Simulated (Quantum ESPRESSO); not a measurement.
# Band extrema and thermoelectric coefficients of BN, part 2 of 5

Aim: where do the bands of BN have their extrema, how heavy are electrons and holes, and what Seebeck coefficient follows?

Quantum ESPRESSO 7.5; DFT PBEsol, scalar-relativistic, plane waves, GBRV ultrasoft pseudopotentials.

So far, gap on the ground-state mesh (eV): step 2 (a first look on a coarse mesh) 4.28.

### 3. Relaxing the structure

Gaps and masses hang on the geometry, which is therefore relaxed at this level first.

File relax.in:

```
&control
   calculation = 'vc-relax'
   prefix = 'x'
   outdir = './tmp'
   pseudo_dir = './pseudo'
   tprnfor = .true.
   tstress = .true.
   forc_conv_thr = 2.0d-05
   etot_conv_thr = 1.0d-07
   nstep = 40
/
&system
   ibrav = 0
   nat = 2
   ntyp = 2
   ecutwfc = 45.0
   ecutrho = 270.0
   occupations = 'fixed'
   nbnd = 6
/
&electrons
   conv_thr = 1.0d-11
   mixing_beta = 0.7
   electron_maxstep = 100
/
&ions
/
&cell
   press_conv_thr = 0.1
/
ATOMIC_SPECIES
 B      10.8100  B.upf
 N      14.0070  N.upf
CELL_PARAMETERS angstrom
     0.000000000    1.808000000    1.808000000
     1.808000000    0.000000000    1.808000000
     1.808000000    1.808000000    0.000000000
ATOMIC_POSITIONS crystal
 B      0.000000000   0.000000000   0.000000000
 N      0.250000000   0.250000000   0.250000000
K_POINTS automatic
 10 10 10 0 0 0
```

Started as:

```bash
> OMP_NUM_THREADS=1 mpirun -n 4 pw.x -nk 4 -in relax.in > relax.out
```

The log of the run:

```text
[banner, memory and clock lines left out]
Program PWSCF v.7.5

     Message from routine setup:
     using ibrav=0 with symmetry is DISCOURAGED, use correct ibrav instead

     G-vector sticks info

     bravais-lattice index     =            0
     lattice parameter (alat)  =       4.8318  a.u.
     unit-cell volume          =      79.7667 (a.u.)^3
     number of atoms/cell      =            2
     number of atomic types    =            2
     number of electrons       =         8.00
     number of Kohn-Sham states=            6
     kinetic-energy cutoff     =      45.0000  Ry
     charge density cutoff     =     270.0000  Ry
     scf convergence threshold =      1.0E-11
     mixing beta               =       0.7000
     number of iterations used =            8  plain     mixing
     energy convergence thresh.=      1.0E-07
     force convergence thresh. =      2.0E-05
     press convergence thresh. =      1.0E-01
     Exchange-correlation= SLA  PW   PSX  PSC
                           (   1   4  10   8   0   0   0)
     nstep                     =           40

     celldm(1)=   4.831837  celldm(2)=   0.000000  celldm(3)=   0.000000
     celldm(4)=   0.000000  celldm(5)=   0.000000  celldm(6)=   0.000000

     crystal axes: (cart. coord. in units of alat)
               a(1) = (   0.000000   0.707107   0.707107 )
               a(2) = (   0.707107   0.000000   0.707107 )
               a(3) = (   0.707107   0.707107   0.000000 )

     reciprocal axes: (cart. coord. in units 2 pi/alat)
               b(1) = ( -0.707107  0.707107  0.707107 )
               b(2) = (  0.707107 -0.707107  0.707107 )
               b(3) = (  0.707107  0.707107 -0.707107 )

     PseudoPot. # 1 for B  read from file:
     ./pseudo/B.upf
     Pseudo is Ultrasoft + core correction, Zval =  3.0
     Using radial grid of  781 points,  4 beta functions with:
                l(1) =   0
                l(2) =   0
                l(3) =   1
                l(4) =   1
     Q(r) pseudized with  8 coefficients,  rinner =    1.100   1.100   1.100

     PseudoPot. # 2 for N  read from file:
     ./pseudo/N.upf
     Pseudo is Ultrasoft + core correction, Zval =  5.0
     Using radial grid of  729 points,  4 beta functions with:
                l(1) =   0
                l(2) =   0
                l(3) =   1
                l(4) =   1
     Q(r) pseudized with  8 coefficients,  rinner =    0.900   0.900   0.900

     atomic species   valence    mass     pseudopotential
     B                 3.00    10.81000     B ( 1.00)
     N                 5.00    14.00700     N ( 1.00)

     24 Sym. Ops. (no inversion) found

   Cartesian axes

     site n.     atom                  positions (alat units)
         1        B      tau(   1) = (   0.0000000   0.0000000   0.0000000  )
         2        N      tau(   2) = (   0.3535534   0.3535534   0.3535534  )

     number of k points=    47
                       cart. coord. in units 2pi/alat
        k(    1) = (   0.0000000   0.0000000   0.0000000), wk =   0.0020000
        k(    2) = (   0.0707107   0.0707107  -0.0707107), wk =   0.0160000
        k(    3) = (   0.1414214   0.1414214  -0.1414214), wk =   0.0160000
        k(    4) = (   0.2121320   0.2121320  -0.2121320), wk =   0.0160000
        k(    5) = (   0.2828427   0.2828427  -0.2828427), wk =   0.0160000
        k(    6) = (  -0.3535534  -0.3535534   0.3535534), wk =   0.0080000
        k(    7) = (   0.1414214  -0.0000000   0.0000000), wk =   0.0120000
        k(    8) = (   0.2121320   0.0707107  -0.0707107), wk =   0.0480000
        k(    9) = (   0.2828427   0.1414214  -0.1414214), wk =   0.0480000
        k(   10) = (   0.3535534   0.2121320  -0.2121320), wk =   0.0480000
        k(   11) = (  -0.2828427  -0.4242641   0.4242641), wk =   0.0480000
        k(   12) = (  -0.2121320  -0.3535534   0.3535534), wk =   0.0480000
        k(   13) = (  -0.1414214  -0.2828427   0.2828427), wk =   0.0480000
        k(   14) = (  -0.0707107  -0.2121320   0.2121320), wk =   0.0480000
        k(   15) = (   0.0000000  -0.1414214   0.1414214), wk =   0.0240000
        k(   16) = (   0.2828427  -0.0000000   0.0000000), wk =   0.0120000
[...]
k(   40) = (   0.0000000  -0.2828427   0.4242641), wk =   0.0480000
        k(   41) = (  -0.1414214  -0.5656854   0.7071068), wk =   0.0480000
        k(   42) = (  -0.0707107  -0.4949747   0.6363961), wk =   0.0960000
        k(   43) = (   0.0000000  -0.4242641   0.5656854), wk =   0.0480000
        k(   44) = (  -0.7071068   0.1414214   0.0000000), wk =   0.0240000
        k(   45) = (  -0.1414214  -0.4242641   0.7071068), wk =   0.0480000
        k(   46) = (  -0.0707107  -0.3535534   0.6363961), wk =   0.0480000
        k(   47) = (  -0.7071068   0.2828427   0.0000000), wk =   0.0240000

     Dense  grid:     5961 G-vectors     FFT dimensions: (  25,  25,  25)

     Smooth grid:     3287 G-vectors     FFT dimensions: (  24,  24,  24)

     Initial potential from superposition of free atoms

     starting charge       7.9997, renormalised to       8.0000
     Starting wfcs are    8 randomized atomic wfcs

     per-process dynamical memory:    10.1 Mb

     Self-consistent Calculation

     iteration #  1     ecut=    45.00 Ry     beta= 0.70
     Davidson diagonalization with overlap
     ethr =  1.00E-02,  avg # of iterations =  2.6

     total energy              =     -26.58444708 Ry
     estimated scf accuracy    <       0.21106947 Ry

     iteration #  2     ecut=    45.00 Ry     beta= 0.70
     Davidson diagonalization with overlap
     ethr =  2.64E-03,  avg # of iterations =  2.1

     total energy              =     -26.63604057 Ry
     estimated scf accuracy    <       0.06998457 Ry

     iteration #  3     ecut=    45.00 Ry     beta= 0.70
     Davidson diagonalization with overlap
     ethr =  8.75E-04,  avg # of iterations =  2.1

     total energy              =     -26.64765398 Ry
     estimated scf accuracy    <       0.00085825 Ry

     iteration #  4     ecut=    45.00 Ry     beta= 0.70
     Davidson diagonalization with overlap
     ethr =  1.07E-05,  avg # of iterations =  5.0

     total energy              =     -26.64793013 Ry
     estimated scf accuracy    <       0.00039353 Ry

     iteration #  5     ecut=    45.00 Ry     beta= 0.70
     Davidson diagonalization with overlap
     ethr =  4.92E-06,  avg # of iterations =  2.3

     total energy              =     -26.64804483 Ry
     estimated scf accuracy    <       0.00014343 Ry

     iteration #  6     ecut=    45.00 Ry     beta= 0.70
     Davidson diagonalization with overlap
     ethr =  1.79E-06,  avg # of iterations =  2.1

[...]
atom    2 type  2   force =    -0.00000000    0.00000000    0.00000000

     Total force =     0.000000     Total SCF correction =     0.000000

     Computing stress (Cartesian axis) and pressure

          total   stress  (Ry/bohr**3)                   (kbar)     P=        0.24
[...]
Energy error            =      3.2E-10 Ry
     Gradient error          =      2.6E-32 Ry/Bohr
     Cell gradient error     =      2.4E-01 kbar

     number of scf cycles    =   4
     number of bfgs steps    =   3

     enthalpy           old  =     -26.6481213289 Ry
     enthalpy           new  =     -26.6481213292 Ry

     CASE: enthalpy          _new < enthalpy          _old

     Message from routine bfgs :: compute_trust_radius:
     history already reset at previous step: stopping
     small trust_radius: resetting bfgs history

     new trust radius        =       0.0000711463 bohr
     new conv_thr            =            1.0E-13 Ry

     new unit-cell volume =     79.20301 a.u.^3 (    11.73667 Ang^3 )
     density =      3.51118 g/cm^3

CELL_PARAMETERS (angstrom)
  -0.000000000   1.803730667   1.803730667
   1.803730667  -0.000000000   1.803730667
   1.803730667   1.803730667  -0.000000000

ATOMIC_POSITIONS (crystal)
B               -0.0000000000        0.0000000000       -0.0000000000
N                0.2500000000        0.2500000000        0.2500000000

     Writing config-only to output data dir ./tmp/x.save/ :
     XML data file
     NEW-OLD atomic charge density approx. for the potential
     New effective cutoffs (rho, wfc):  267.59   45.19

     per-process dynamical memory:    10.6 Mb

     Self-consistent Calculation

     iteration #  1     ecut=    45.00 Ry     beta= 0.70
     Davidson diagonalization with overlap
     ethr =  1.00E-06,  avg # of iterations =  2.0

     Threshold (ethr) on eigenvalues was too large:
     Diagonalizing with lowered threshold

     Davidson diagonalization with overlap
     ethr =  2.36E-11,  avg # of iterations =  1.2

     total energy              =     -26.64812133 Ry
     estimated scf accuracy    <          1.6E-09 Ry

     iteration #  2     ecut=    45.00 Ry     beta= 0.70
     Davidson diagonalization with overlap
     ethr =  1.97E-11,  avg # of iterations =  2.0

     total energy              =     -26.64812133 Ry
     estimated scf accuracy    <          2.2E-10 Ry

     iteration #  3     ecut=    45.00 Ry     beta= 0.70
     Davidson diagonalization with overlap
     ethr =  2.80E-12,  avg # of iterations =  2.0

     total energy              =     -26.64812133 Ry
     estimated scf accuracy    <          2.3E-11 Ry

     iteration #  4     ecut=    45.00 Ry     beta= 0.70
     Davidson diagonalization with overlap
     ethr =  2.81E-13,  avg # of iterations =  1.8

     total energy              =     -26.64812133 Ry
     estimated scf accuracy    <          3.6E-13 Ry

     iteration #  5     ecut=    45.00 Ry     beta= 0.70
     Davidson diagonalization with overlap
     ethr =  1.00E-13,  avg # of iterations =  1.0

     total energy              =     -26.64812133 Ry
     estimated scf accuracy    <          1.9E-13 Ry

     iteration #  6     ecut=    45.00 Ry     beta= 0.70
     Davidson diagonalization with overlap
     ethr =  1.00E-13,  avg # of iterations =  1.0

     End of self-consistent calculation

          k = 0.0000 0.0000 0.0000 (   411 PWs)   bands (ev):

[...]
k = 0.0000-0.1418 0.1418 (   395 PWs)   bands (ev):

[...]
k = 0.2835 0.0000-0.0000 (   407 PWs)   bands (ev):

[...]
k = 0.3544 0.0709-0.0709 (   409 PWs)   bands (ev):

[...]
k = 0.4253 0.1418-0.1418 (   404 PWs)   bands (ev):

[...]
k = 0.0000-0.2835 0.2835 (   409 PWs)   bands (ev):

[...]
k = 0.4253-0.0000 0.0000 (   415 PWs)   bands (ev):

[...]
k = 0.4961 0.0709-0.0709 (   412 PWs)   bands (ev):

[...]
k = 0.0000-0.4253 0.4253 (   403 PWs)   bands (ev):

[...]
k = 0.5670 0.0000-0.0000 (   404 PWs)   bands (ev):

[...]
k = 0.0000-0.5670 0.5670 (   405 PWs)   bands (ev):

[...]
k = 0.2835 0.1418-0.0000 (   408 PWs)   bands (ev):

[...]
k = 0.3544 0.2126-0.0709 (   407 PWs)   bands (ev):

[...]
k = 0.4253 0.1418-0.0000 (   413 PWs)   bands (ev):

[...]
k =-0.2126-0.4961 0.6379 (   406 PWs)   bands (ev):

[...]
k =-0.1418-0.4253 0.5670 (   408 PWs)   bands (ev):

[...]
k =-0.0709-0.3544 0.4961 (   408 PWs)   bands (ev):

[...]
k = 0.0000-0.2835 0.4253 (   406 PWs)   bands (ev):

[...]
k =-0.1418-0.5670 0.7088 (   412 PWs)   bands (ev):

[...]
k =-0.0709-0.4961 0.6379 (   408 PWs)   bands (ev):

[...]
k =-0.0000-0.4253 0.5670 (   410 PWs)   bands (ev):

    -3.3769   2.9958   3.6113   6.7496  19.4244  24.6410

          k =-0.7088 0.1418 0.0000 (   414 PWs)   bands (ev):

    -3.2951   2.4938   5.6160   5.7065  16.9309  21.4686

          k =-0.1418-0.4253 0.7088 (   408 PWs)   bands (ev):

    -3.7993   3.0483   4.7704   6.2543  20.2047  23.4454

          k =-0.0709-0.3544 0.6379 (   404 PWs)   bands (ev):

    -3.3009   2.8632   4.3484   5.7277  20.6334  23.6731

          k =-0.7088 0.2835 0.0000 (   404 PWs)   bands (ev):

    -3.1070   3.2552   4.5417   4.7336  19.8708  24.1923

     highest occupied, lowest unoccupied level (ev):    11.2294   15.5207

!    total energy              =     -26.64812133 Ry
     estimated scf accuracy    <          1.3E-14 Ry

     The total energy is the sum of the following terms:
     one-electron contribution =       4.67624607 Ry
     hartree contribution      =       3.54757779 Ry
     xc contribution           =      -8.47611381 Ry
     ewald contribution        =     -26.39583137 Ry

     convergence has been achieved in   6 iterations

     Forces acting on atoms (cartesian axes, Ry/au):

     atom    1 type  1   force =    -0.00000000   -0.00000000    0.00000000
     atom    2 type  2   force =     0.00000000   -0.00000000   -0.00000000

     Total force =     0.000000     Total SCF correction =     0.000000

     Computing stress (Cartesian axis) and pressure

          total   stress  (Ry/bohr**3)                   (kbar)     P=       -0.22
  -0.00000153   0.00000000  -0.00000000           -0.22        0.00       -0.00
   0.00000000  -0.00000153  -0.00000000            0.00       -0.22       -0.00
  -0.00000000  -0.00000000  -0.00000153           -0.00       -0.00       -0.22

     Message from routine bfgs:
     history already reset at previous step: exiting
     Energy error            =      3.5E-10 Ry
     Gradient error          =      7.0E-32 Ry/Bohr
     Cell gradient error     =      2.2E-01 kbar

     bfgs failed after   5 scf cycles and   4 bfgs steps, convergence not achieved
     (criteria: energy <  1.0E-07 Ry, force <  2.0E-05 Ry/Bohr, cell <  1.0E-01 kbar)

     End of BFGS Geometry Optimization

     Final enthalpy           =     -26.6481213296 Ry

     File ./tmp/x.bfgs deleted, as requested
Begin final coordinates
     new unit-cell volume =     79.20301 a.u.^3 (    11.73667 Ang^3 )
     density =      3.51118 g/cm^3

CELL_PARAMETERS (angstrom)
  -0.000000000   1.803730667   1.803730667
   1.803730667  -0.000000000   1.803730667
   1.803730667   1.803730667  -0.000000000

ATOMIC_POSITIONS (crystal)
B               -0.0000000000        0.0000000000       -0.0000000000
N                0.2500000000        0.2500000000        0.2500000000
End final coordinates

     Writing config-only to output data dir ./tmp/x.save/ :
     XML data file

     XML data file, charge density, pseudopotentials, collected wavefunctions
```

Run time: 3.7 s. Hardware: 4 MPI ranks of Arm Neoverse V2, shared host; peak memory 0.08 GiB.

Step by step:

| step | energy less that of the first step (eV) | largest force (eV/Å) | volume (Å³) |
| --- | --- | --- | --- |
| 1 | 0.0000 | 0.0000 | 11.82 |
| 2 | -0.0001 | 0.0000 | 11.66 |
| 3 | -0.0007 | 0.0000 | 11.74 |
| 4 | -0.0007 | 0.0000 | 11.74 |
| 5 | -0.0007 | 0.0000 | 11.74 |

| conventional cell, symmetrised | before | after | change |
| --- | --- | --- | --- |
| a (Å) | 3.616 | 3.607 | -0.2 % |
| b (Å) | 3.616 | 3.607 | -0.2 % |
| c (Å) | 3.616 | 3.607 | -0.2 % |
| volume (Å³/atom) | 5.91 | 5.87 | -0.7 % |

Final coordinates:

```
B N
1.0
     0.00000    1.80373    1.80373
     1.80373    0.00000    1.80373
     1.80373    1.80373    0.00000
B N
1 1
Direct
  0.00000 0.00000 0.00000
  0.25000 0.25000 0.25000
```

This step gave:

```yaml
free_energy: -362.5662 eV
energy_per_atom: -181.2831 eV
volume_per_atom: 5.868 Å³
pressure: -0.02200 GPa
gap_on_the_ground_state_mesh: 4.291 eV
```

The cell shrank by 0.7 % in volume.

(Part 2 of 5 ends here.)

[Launcher and loader lines and one remark on files are left out of these logs.]

[Logs are printed without paths, hosts, clocks, repeated set-up lines and the standing remarks that a program may print on its own settings, such as how far it seeks lower states.]

[Hosts, paths, dates, database ids (printed as entryN), source tags and the programs' standing remarks are cut or masked in the printed files.]
